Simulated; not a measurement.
# VSi2P4 bilayer (AB) in a perpendicular field

Aim: how the VSi2P4 bilayer (AB) screens a field along its normal, and what the field does to its bands. A positive field points along +c.

Main program and level: unnamed code; plane-wave DFT, PBE+U-D4, built-in PAW.

### 1. The starting structure

The cell holds 14 atoms: 8 P, 4 Si and 2 V. Its edges and angles: a = 3.480 Å, b = 3.480 Å, c = 70.364 Å, α = 90.0°, β = 90.0°, γ = 120.0°. Regions: layer 1: VSi2P4, 7 atoms (4 P, 2 Si and 1 V); layer 2: VSi2P4, 7 atoms (4 P, 2 Si and 1 V). Vacuum lies along c.

### 2. Relaxation

The starting cell is a guess, so the in-plane lattice and the atoms are relaxed first, with the slab cut off from its images along the normal.

input.yaml

```yaml
crystal:
  lattice:
    - [3.48, 0.0, 0.0]
    - [-1.74, 3.0137684052, 0.0]
    - [0.0, 0.0, 70.3635258334]
  atoms:
    - { symbol: P, position: [0.0, 0.0, 0.3602718838] }
    - { symbol: Si, position: [0.3333333333, 0.6666666667, 0.369430574] }
    - { symbol: P, position: [0.3333333333, 0.6666666667, 0.3994177012] }
    - { symbol: V, position: [0.0, 0.0, 0.418766415], spin: 1.0 }
    - { symbol: P, position: [0.3333333333, 0.6666666667, 0.4381151287] }
    - { symbol: Si, position: [0.3333333333, 0.6666666667, 0.4681022559] }
    - { symbol: P, position: [0.0, 0.0, 0.4772609462] }
    - { symbol: P, position: [0.3333333333, 0.6666666667, 0.5227390538] }
    - { symbol: Si, position: [0.6666666667, 0.3333333333, 0.5318977441] }
    - { symbol: P, position: [0.6666666667, 0.3333333333, 0.5618848713] }
    - { symbol: V, position: [0.3333333333, 0.6666666667, 0.581233585], spin: 1.0 }
    - { symbol: P, position: [0.6666666667, 0.3333333333, 0.6005822988] }
    - { symbol: Si, position: [0.6666666667, 0.3333333333, 0.630569426] }
    - { symbol: P, position: [0.3333333333, 0.6666666667, 0.6397281162] }
  periodic: [true, true, false]
magnetization:
  spin_polarized: true
kpoints:
  mp_grid: { grid: [12, 12, 1] }
hamiltonian:
  xc: pbe
  dispersion: d4
  hubbard: { sites: [{ species: V, l: d, u_eff: 4.0 }] }
scf:
  occupations: { method: fermi_dirac, width: 0.05 }
  convergence: { dr2_threshold: 1.0e-09 }
relax:
  f_tol: 0.004
  max_steps: 90
  cell: {}
output:
  write_potential: true
  write_density: true
  volumetric_format: npy
```

Command:

```sh
$ dft run input.yaml --threads 4 --pin off --max-ram 12288MiB --backend cpu --events-out ev --progress --plain --runs-dir out
```

Numbers of over 12 decimals in the logs are rounded to 6 here.

The program printed:

```text
Warning: relax.cell: scf.convergence.dr2_threshold = 1e-9 eV is looser than the 1.59104511706e-10 eV advised for a relaxation that steers and ends on the stress (1e-10 eV for each atom of the cell: 14, times the square of relax.cell.stress_2d_tol = 0.05 N/m over 29.7 Å (the atoms' height at the walk's start and 5 Å past either face), 1.686e-2 GPa, over a crystal's default 0.05). What an SCF threshold leaves in a stress goes as its square root, and in the free energy as the threshold itself, and one threshold admits the most on a small cell: [figures from the program's tests cut] Set scf.convergence.dr2_threshold to 1.59104511706e-10 eV or tighter. [rest of the remark cut]
P: projections on atomic orbitals take those of the free atom [Ne] 3s2 3p3, of charge +0.00 (hamiltonian.pseudopotentials.projection_atoms); the dataset's partial waves leave at most 1.0e-7 of an orbital's norm unspanned inside its sphere
Si: projections on atomic orbitals take those of the free atom [Ne] 3s2 3p2, of charge +0.00 (hamiltonian.pseudopotentials.projection_atoms); the dataset's partial waves leave at most 6.1e-8 of an orbital's norm unspanned inside its sphere
V: projections on atomic orbitals take those of the free atom [Ne] 3s2 3p6 3d3 4s2, of charge +0.00 (hamiltonian.pseudopotentials.projection_atoms); the dataset's partial waves leave at most 5.8e-7 of an orbital's norm unspanned inside its sphere
Engine: dft, aarch64-unknown-linux-gnu
Pseudopotentials: kind: paw
Pseudopotential: P, paw, valence charge 5, recommended cutoff 420 eV (normal), P.paw
Pseudopotential: Si, paw, valence charge 4, recommended cutoff 420 eV (normal), Si.paw
Pseudopotential: V, paw, valence charge 13, recommended cutoff 420 eV (normal), V.paw
Functional definition: PBE
  parameter kappa = 0.804
  parameter beta = 0.066725
  exchange = pbe_x(kappa = kappa, mu = beta*pi^2/3)
  correlation = pbe_c(beta = beta)
Crystal: 14 atoms, lattice volume = 737.967 Å³
Basis set: ecut = 420 eV, 14389 PW (Γ), exchange–correlation on 48×48×960 points (8 copies of the dense FFT grid, shifted against one another)
Bands: 56, of which v1, the nominal top of the filled ones, is band 41 counted from 1 (40 counted from 0)
Symmetry: 6 space group operations
Space group: P3m1 (ITA 156), of the structure as read, at distance tolerance 9.0e-5 Å
Magnetic group: BNS 156.49 (UNI 1279), of the structure as read, at distance tolerance 9.0e-5 Å
k-points: 19 of 144 (time reversal used)
Non-local potential: P, projectors of the file, l = 0: 2, l = 1: 2, l = 2: 2
Non-local potential: Si, projectors of the file, l = 0: 2, l = 1: 2, l = 2: 2
Non-local potential: V, projectors of the file, l = 0: 3, l = 1: 2, l = 2: 3, l = 3: 1
PAW form: soft (Blöchl's): semilocal exchange-correlation on the pseudo side does not see the compensation charge
PAW one-centre angular grid: P, 110 points (default); XC on 64 Gauss nodes
PAW one-centre angular grid: Si, 110 points (default); XC on 64 Gauss nodes
PAW one-centre angular grid: V, 590 points (default); XC on 64 Gauss nodes
Initial density: superposition of atomic densities (neutral atoms: chi_scale 0, normalization atom)
Starting moments: Σ|m| = 2 μB on 2 of 14 sites
Initial wavefunctions: pseudopotential atomic-orbital guess
Functional: x = pbe(κ = 0.804, μ = 0.219515), c = pbe(β = 0.066725)
SCF iter   1: F=—  HF=-14412.585397 eV  |F-HF|=—  |Δ(HF+E_count)|=         —  Δρ=1.99e-2 (↑1.73e-2 ↓1.99e-2)  dr2=1.24e1  dr2_m=7.15e-2  M=1.969 μB ∫|m|=2.860 μB  β_m=1.00  ethr=3.10e-3  ⟨swp⟩=14.9  Hψ=16854  notcnv=0  defer=9
preconditioner: auto → none  [metal: Δε(μ)=0.040 eV  Ē_g=8.249 eV  σ=0.050 eV  W_gap=0.19  n_scr=42 (ndim 8)  ℏωp=11.1 eV  f_vac=0.659  D(μ)=0.56/eV (n_scr^D=8)  sad-step TF]
SCF iter   2: F=—  HF=-14411.704311 eV  |F-HF|=—  |Δ(HF+E_count)|=   8.81e-1  Δρ=1.72e-2 (↑1.72e-2 ↓1.12e-2)  dr2=1.39e1  dr2_m=2.89e-1  M=2.396 μB ∫|m|=3.812 μB  β_m=1.00  ethr=3.10e-3  ⟨swp⟩=4.0  Hψ=4957  notcnv=0  defer=212
SCF iter   3: F=—  HF=-14417.211695 eV  |F-HF|=—  |Δ(HF+E_count)|=    5.51e0  Δρ=4.35e-2 (↑4.35e-2 ↓1.68e-2)  dr2=1.65e2  dr2_m=1.56e0  M=0.605 μB ∫|m|=1.680 μB  β_m=0.30  ethr=3.10e-3  ⟨swp⟩=7.8  Hψ=8902  notcnv=0  defer=244
SCF iter   4: F=—  HF=-14436.849573 eV  |F-HF|=—  |Δ(HF+E_count)|=    1.96e1  Δρ=5.90e-2 (↑5.90e-2 ↓4.08e-2)  dr2=8.82e3  dr2_m=9.92e-1  M=1.631 μB ∫|m|=2.061 μB  β_m=0.30  ethr=3.10e-3  ⟨swp⟩=12.6  Hψ=9953  notcnv=0  defer=263
SCF iter   5: F=—  HF=-14472.518789 eV  |F-HF|=—  |Δ(HF+E_count)|=    3.57e1  Δρ=7.83e-2 (↑7.83e-2 ↓7.71e-2)  dr2=2.15e4  dr2_m=1.17e0  M=0.389 μB ∫|m|=0.693 μB  β_m=0.30  ethr=3.10e-3  ⟨swp⟩=22.8  Hψ=23279  notcnv=0  defer=201
SCF iter   6: F=—  HF=-14440.297583 eV  |F-HF|=—  |Δ(HF+E_count)|=    3.22e1  Δρ=3.10e-2 (↑3.10e-2 ↓2.77e-2)  dr2=2.26e3  dr2_m=1.96e-1  M=1.618 μB ∫|m|=2.563 μB  β_m=1.00  ethr=3.10e-3  ⟨swp⟩=14.5  Hψ=17884  notcnv=0  defer=236
SCF iter   7: F=—  HF=-14412.338883 eV  |F-HF|=—  |Δ(HF+E_count)|=    2.80e1  Δρ=1.57e-2 (↑1.57e-2 ↓1.52e-2)  dr2=1.10e1  dr2_m=7.64e-2  M=1.951 μB ∫|m|=2.679 μB  β_m=0.30  ethr=3.10e-3  ⟨swp⟩=11.4  Hψ=12131  notcnv=0  defer=187
SCF iter   8: F=—  HF=-14411.286615 eV  |F-HF|=—  |Δ(HF+E_count)|=    1.05e0  Δρ=1.15e-2 (↑1.15e-2 ↓1.07e-2)  dr2=6.38e0  dr2_m=9.50e-2  M=1.954 μB ∫|m|=2.818 μB  β_m=0.30  ethr=3.10e-3  ⟨swp⟩=7.4  Hψ=5492  notcnv=0  defer=214
SCF iter   9: F=—  HF=-14410.933732 eV  |F-HF|=—  |Δ(HF+E_count)|=   3.53e-1  Δρ=9.61e-3 (↑7.49e-3 ↓9.61e-3)  dr2=3.23e0  dr2_m=4.32e-2  M=2.004 μB ∫|m|=2.976 μB  β_m=1.00  ethr=3.10e-3  ⟨swp⟩=6.2  Hψ=4190  notcnv=0  defer=195
SCF iter  10: F=—  HF=-14410.618458 eV  |F-HF|=—  |Δ(HF+E_count)|=   3.15e-1  Δρ=5.09e-3 (↑5.09e-3 ↓4.17e-3)  dr2=1.23e0  dr2_m=3.60e-2  M=2.028 μB ∫|m|=3.287 μB  β_m=1.00  ethr=3.10e-3  ⟨swp⟩=5.4  Hψ=4380  notcnv=0  defer=197
SCF iter  11: F=—  HF=-14410.607418 eV  |F-HF|=—  |Δ(HF+E_count)|=   1.10e-2  Δρ=2.46e-3 (↑2.46e-3 ↓2.31e-3)  dr2=4.43e-1  dr2_m=8.21e-3  M=2.035 μB ∫|m|=3.449 μB  β_m=1.00  ethr=1.50e-3  ⟨swp⟩=4.7  Hψ=3981  notcnv=0  defer=214
SCF iter  12: F=—  HF=-14410.944389 eV  |F-HF|=—  |Δ(HF+E_count)|=   3.37e-1  Δρ=4.81e-3 (↑4.62e-3 ↓4.81e-3)  dr2=3.74e0  dr2_m=2.14e-3  M=2.162 μB ∫|m|=3.435 μB  β_m=0.30  ethr=5.40e-4  ⟨swp⟩=8.4  Hψ=7000  notcnv=0  defer=249
Mixer restart at iter 12: flushing history
spin-set hold released at iteration 12 (site moments contracting): the magnetisation degrees of freedom join the quasi-Newton model from the next iteration; the mixer history was flushed
[...]
SCF iter  51: F=—  HF=-14414.211794 eV  |F-HF|=—  |Δ(HF+E_count)|=   4.56e-9  Δρ=6.29e-7 (↑6.29e-7 ↓4.65e-7)  dr2=6.54e-9  dr2_m=1.70e-9  M=2.009 μB ∫|m|=3.577 μB  β_m=0.37  ethr=4.38e-12  ⟨swp⟩=2.9  Hψ=3522  notcnv=0  defer=255
SCF iter  52: F=—  HF=-14414.211794 eV  |F-HF|=—  |Δ(HF+E_count)|=   6.31e-9  Δρ=3.46e-7 (↑2.51e-7 ↓3.46e-7)  dr2=4.00e-9  dr2_m=3.70e-10  M=2.009 μB ∫|m|=3.577 μB  β_m=0.36  ethr=4.38e-12  ⟨swp⟩=3.1  Hψ=4055  notcnv=0  defer=255
SCF iter  53: F=—  HF=-14414.211794 eV  |F-HF|=—  |Δ(HF+E_count)|=  3.42e-10  Δρ=4.27e-7 (↑4.27e-7 ↓1.74e-7)  dr2=8.58e-9  dr2_m=4.34e-10  M=2.009 μB ∫|m|=3.577 μB  β_m=0.29  ethr=4.38e-12  ⟨swp⟩=3.0  Hψ=3327  notcnv=0  defer=255
SCF iter  54: F=—  HF=-14414.211794 eV  |F-HF|=—  |Δ(HF+E_count)|=  1.13e-10  Δρ=2.73e-7 (↑2.73e-7 ↓1.66e-7)  dr2=1.42e-9  dr2_m=2.75e-10  M=2.009 μB ∫|m|=3.577 μB  β_m=0.32  ethr=4.38e-12  ⟨swp⟩=2.4  Hψ=2706  notcnv=0  defer=255
iter 55 met the thresholds in force, and the SCF goes on: an eigenvalue changes by 0.23 meV, over its tolerance of 0.06 meV (output.eigenvalues, Limitations)
SCF iter  55: F=-14414.211794 eV  HF=-14414.211794 eV  |F-HF|=8.37e-11  |Δ(HF+E_count)|=  1.27e-10  Δρ=2.17e-7 (↑1.25e-7 ↓2.17e-7)  dr2=7.26e-10  dr2_m=1.57e-10  M=2.009 μB ∫|m|=3.577 μB  β_m=0.36  ethr=1.22e-12  ⟨swp⟩=2.8  Hψ=4136  notcnv=0
SCF iter  56: F=-14414.211794 eV  HF=-14414.211794 eV  |F-HF|=2.21e-9  |Δ(HF+E_count)|=  3.02e-10  Δρ=1.93e-7 (↑1.93e-7 ↓1.41e-7)  dr2=3.04e-9  dr2_m=1.43e-10  M=2.009 μB ∫|m|=3.577 μB  β_m=0.31  ethr=1.00e-12  ⟨swp⟩=2.9  Hψ=3025  notcnv=0  defer=255  recentre
SCF iter  57: F=-14414.211794 eV  HF=-14414.211794 eV  |F-HF|=6.80e-10  |Δ(HF+E_count)|=  3.64e-11  Δρ=1.64e-7 (↑1.64e-7 ↓1.12e-7)  dr2=1.64e-9  dr2_m=9.51e-11  M=2.009 μB ∫|m|=3.577 μB  β_m=0.28  ethr=1.00e-12  ⟨swp⟩=2.7  Hψ=2971  notcnv=0  defer=255
SCF iter  58: F=-14414.211794 eV  HF=-14414.211794 eV  |F-HF|=2.71e-9  |Δ(HF+E_count)|=  4.87e-10  Δρ=1.25e-7 (↑1.25e-7 ↓1.10e-7)  dr2=2.97e-9  dr2_m=4.00e-11  M=2.009 μB ∫|m|=3.577 μB  β_m=0.20  ethr=1.00e-12  ⟨swp⟩=2.7  Hψ=3180  notcnv=0  defer=255
SCF iter  59: F=-14414.211794 eV  HF=-14414.211794 eV  |F-HF|=3.71e-10  |Δ(HF+E_count)|=  5.57e-10  Δρ=9.07e-8 (↑9.07e-8 ↓6.29e-8)  dr2=3.72e-10  dr2_m=2.61e-11  M=2.009 μB ∫|m|=3.577 μB  ethr=1.00e-12  ⟨swp⟩=1.3  Hψ=5109  notcnv=0
SCF 1 converged in 59 iterations: F = -14414.211794 eV  dr2 = 3.72e-10
a single-point calculation of the run's input, under the relaxation's own `scf.mixing.negative_modes` where the relaxation goes by `scf.lower_state_search: light` itself or types `scf.max_iter`, was made at the relaxed geometry, from the atoms, in 59 SCF iterations in all. It converged +0.0 meV from the relaxation's final energy, with moments (-0.01, 0.00, -0.11, 1.15, -0.11, 0.00, -0.01, -0.01, 0.00, -0.11, 1.14, -0.11, 0.00, -0.01 Bohr magnetons, atom by atom), which does not count as lower, and the relaxation's result stands. No further magnetic order was relaxed to its end, and one can end lower (see `relax.adjacent_minimum`).
SCF converged after 18 iterations
Magnetization: 2.0089 μB (42.0045 up, 39.9955 down)
Absolute magnetization: 3.5785 μB (∫|ρ↑−ρ↓|, with the PAW one-centre terms)
Spin contamination: 0.2068 ħ² per cell (⟨S²⟩ above its minimum at these occupations)
Per-site moments (μB) at R_I (Å): [(-0.00887921, 0.930286), (0.00375641, 0.923632), (-0.106846, 0.923632), (1.145762, 0.999519), (-0.105979, 0.922627), (0.00348801, 0.922627), (-0.00948892, 0.930269), (-0.00955853, 0.929796), (0.00353204, 0.923331), (-0.106243, 0.923331), (1.143625, 0.999519), (-0.106246, 0.923624), (0.00375815, 0.923624), (-0.00879251, 0.930284)]
Free energy (F): -14414.211794 eV
Harris-Foulkes:  -14414.211792 eV  (|F-HF|=1.74e-6)
Internal energy: -14414.208375 eV  (E = F + TS)
E sigma→0 (E₀):  -14414.210085 eV
Entropy (-TS):   -0.003418 eV (-0.244 meV/atom)
Fermi energy:    -5.439062 eV
--- Per-component energies (eV) ---
  E_band       = -1499.794673
  E_kinetic    = 1403.252178
  E_local      = -573255.288995  (includes V_loc(G=0)·N_el)
  E_nonlocal   = 283.907115
  E_hartree    = 285771.030822
  E_xc         = -976.655489
  E_vxc        = -1007.649616  (∫ρ·V_xc dr)
  E_hubbard    = 7.343062  (on-site DFT+U / exact-exchange correction)
  E_vhub       = -0.521717  (the Hubbard potential's part of the band-sum identity)
  E_paw        = -8831.759579  (= ΣΔE_a)
  E_vpaw       = -465.560895  (= ΣTr[D̂ρ^β])
  E_aug_tail   = 0.000587  (compensation charges beyond the density's cutoff)
  E_ewald      = 281188.861909
  E_disp       = -4.899986  (pairwise vdW)
  E_smearing   = -0.003418  (= −TS)
  E_closure    = 0.000000  (closes the sum)
  Σ components = -14414.211794   (vs F -14414.211794, Δ=0.00e0)
--- Forces (eV/Å), atoms counted from 1 ---
  atom   1  P     -0.00000000     0.00000000     0.00154283
  atom   2  Si     0.00000000     0.00000000    -0.00154933
  atom   3  P      0.00000000     0.00000000    -0.00246917
  atom   4  V      0.00000000     0.00000000    -0.00060730
  atom   5  P      0.00000000     0.00000000     0.00170793
  atom   6  Si     0.00000000     0.00000000     0.00252223
  atom   7  P     -0.00000000     0.00000000    -0.00144498
  atom   8  P     -0.00000000     0.00000000     0.00030953
  atom   9  Si     0.00000000     0.00000000    -0.00138028
  atom  10  P      0.00000000     0.00000000    -0.00171756
  atom  11  V      0.00000000     0.00000000     0.00036793
  atom  12  P      0.00000000     0.00000000     0.00274011
  atom  13  Si     0.00000000     0.00000000     0.00151617
  atom  14  P      0.00000000     0.00000000    -0.00153971
  max |Σ_I F_I| component: 1.62e-6 eV/Å
--- 2D stress c σ (N/m, compression-positive) ---
       -0.010164       0.000000      -0.000000
        0.000000      -0.010164      -0.000000
       -0.000000      -0.000000      -0.000000
  P = ½ c Tr σ = -0.0102 N/m
--- Band table (eV; the first three rows and the last of 38) ---
  k-point 0 ↑: bands = [... 37 lower, -6.2318, -6.2318, -6.2100, -6.2100, -5.5158, -2.9435, -2.9435, -2.9169, ... 11 higher]
  k-point 1 ↑: bands = [... 37 lower, -6.3538, -6.3425, -6.3299, -6.1713, -5.5740, -3.1837, -3.1408, -3.0080, ... 11 higher]
  k-point 2 ↑: bands = [... 37 lower, -6.6058, -6.5841, -6.5114, -6.2624, -5.8305, -3.6401, -3.5624, -3.5471, ... 11 higher]
  k-point 18 ↓: bands = [... 37 lower, -6.9442, -6.2839, -6.2592, -4.0047, -3.9640, -3.6798, -3.5177, -3.2691, ... 11 higher]
  the weakly bound empty levels are not read free of the cell's end (hubbard_term)
--- Relaxed structure (7 steps of the walk, 7 accepted, 1 SCFs on fresh bases) ---
  F+E_penalty+E_count = -14414.21179367 eV   max|allowed force component| = 2.740e-3 eV/Å   (the final SCF, on the basis selected at the relaxed cell)
  cell:  # Å, volume = 740.9201 Å³
    - [3.486957, 2.574601448557591e-19, 0]
    - [-1.743478, 3.019793, 0]
    - [0, 0, 70.3635258334]
  atoms:
    - { symbol: P, position: [5.1314112272209876e-17, -7.55253754890845e-19, 0.348218] }
    - { symbol: Si, position: [0.333333, 0.666667, 0.362663] }
    - { symbol: P, position: [0.333333, 0.666667, 0.394485] }
    - { symbol: V, position: [4.610863696051631e-17, -7.552537548908417e-19, 0.413669] }
    - { symbol: P, position: [0.333333, 0.666667, 0.432833] }
    - { symbol: Si, position: [0.333333, 0.666667, 0.464620] }
    - { symbol: P, position: [4.094465388624089e-17, -7.552537548908391e-19, 0.479065] }
    - { symbol: P, position: [0.333333, 0.666667, 0.520953] }
    - { symbol: Si, position: [0.666667, 0.333333, 0.535361] }
    - { symbol: P, position: [0.666667, 0.333333, 0.567172] }
    - { symbol: V, position: [0.333333, 0.666667, 0.586345] }
    - { symbol: P, position: [0.666667, 0.333333, 0.605509] }
    - { symbol: Si, position: [0.666667, 0.333333, 0.637331] }
    - { symbol: P, position: [0.333333, 0.666667, 0.651776] }
```

Run time: 43 min. Hardware: 4 threads of Arm Neoverse V1, shared host; peak memory 3 GiB; 2.3 h of CPU time.

The steps of the relaxation:

```
step  energy less that of the first step (eV)  largest force component (eV/Å)  volume (Å³)
   1                                   0.0000                          3.5145       737.97
   2                                  -2.5819                          1.7416       747.69
   3                                  -3.2062                          0.5776       742.53
   4                                  -3.3526                          0.0781       746.28
   5                                  -3.3974                          0.0832       743.49
   6                                  -3.4027                          0.0096       741.42
   7                                  -3.4030                          0.0028       740.92
  8*                                  -3.4032                          0.0027       740.92
  8*                                  -3.4032                          0.0027       740.92
```

Relaxation steps marked * repeat the geometry before them on a plane-wave basis chosen anew for their cell, so energy and pressure can jump there.

Forces are held to the 6 operations that the run works with; a distortion that breaks them can't arise in this run.

| cell as run | before | after | change |
| --- | --- | --- | --- |
| a (Å) | 3.480 | 3.487 | +0.2 % |
| b (Å) | 3.480 | 3.487 | +0.2 % |

The atoms that moved most (Å, along periodic axes as changes of fractional coordinates times the final cell, across vacuum about the mean position):

| atom | dx | dy | dz | length |
| --- | --- | --- | --- | --- |
| P1 | 0.000 | 0.000 | -0.848 | 0.848 |
| P14 | 0.000 | 0.000 | 0.848 | 0.848 |
| Si2 | 0.000 | 0.000 | -0.476 | 0.476 |
| Si13 | 0.000 | 0.000 | 0.476 | 0.476 |
| P10 | 0.000 | 0.000 | 0.372 | 0.372 |
| P5 | 0.000 | 0.000 | -0.372 | 0.372 |
| V11 | 0.000 | 0.000 | 0.360 | 0.360 |
| V4 | 0.000 | 0.000 | -0.359 | 0.359 |

The relaxed structure:

```cif
data_structure
_symmetry_space_group_name_H-M 'P 1'
_symmetry_Int_Tables_number 1
_cell_length_a 3.4870
_cell_length_b 3.4870
_cell_length_c 70.3635
_cell_angle_alpha 90.000
_cell_angle_beta 90.000
_cell_angle_gamma 120.000
_cell_volume 740.92
loop_
_atom_site_label
_atom_site_type_symbol
_atom_site_fract_x
_atom_site_fract_y
_atom_site_fract_z
_atom_site_occupancy
P1 P 0.00000 0.00000 0.34822 1
Si2 Si 0.33333 0.66667 0.36266 1
P3 P 0.33333 0.66667 0.39448 1
V4 V 0.00000 0.00000 0.41367 1
P5 P 0.33333 0.66667 0.43283 1
Si6 Si 0.33333 0.66667 0.46462 1
P7 P 0.00000 0.00000 0.47906 1
P8 P 0.33333 0.66667 0.52095 1
Si9 Si 0.66667 0.33333 0.53536 1
P10 P 0.66667 0.33333 0.56717 1
V11 V 0.33333 0.66667 0.58635 1
P12 P 0.66667 0.33333 0.60551 1
Si13 Si 0.66667 0.33333 0.63733 1
P14 P 0.33333 0.66667 0.65178 1
```

Numbers from this step:

* energy at zero smearing: -14414.2101 eV
* total moment: 2.009 μB

Site moment by atom:

```csv
atom,site moment (μB)
P1,-0.01
Si2,0.00
P3,-0.11
V4,1.15
P5,-0.11
Si6,0.00
P7,-0.01
P8,-0.01
Si9,0.00
P10,-0.11
V11,1.14
P12,-0.11
Si13,0.00
P14,-0.01
```

The lattice constant a goes from 3.480 to 3.487 Å.

(Continued in part 2 of 3.)

[Logs are printed without paths, hosts, clocks, repeated set-up lines and the standing remarks that a program may print on its own settings, such as how far it seeks lower states.]

[Hosts, paths, dates, database ids (printed as entryN), source tags and the programs' standing remarks are cut or masked in the printed files.]

[Maps of the electrostatic potential energy from the program leave out the sawtooth potential of an applied field or a dipole correction, so their vacuum need not be flat; planar profiles and work functions include it.]
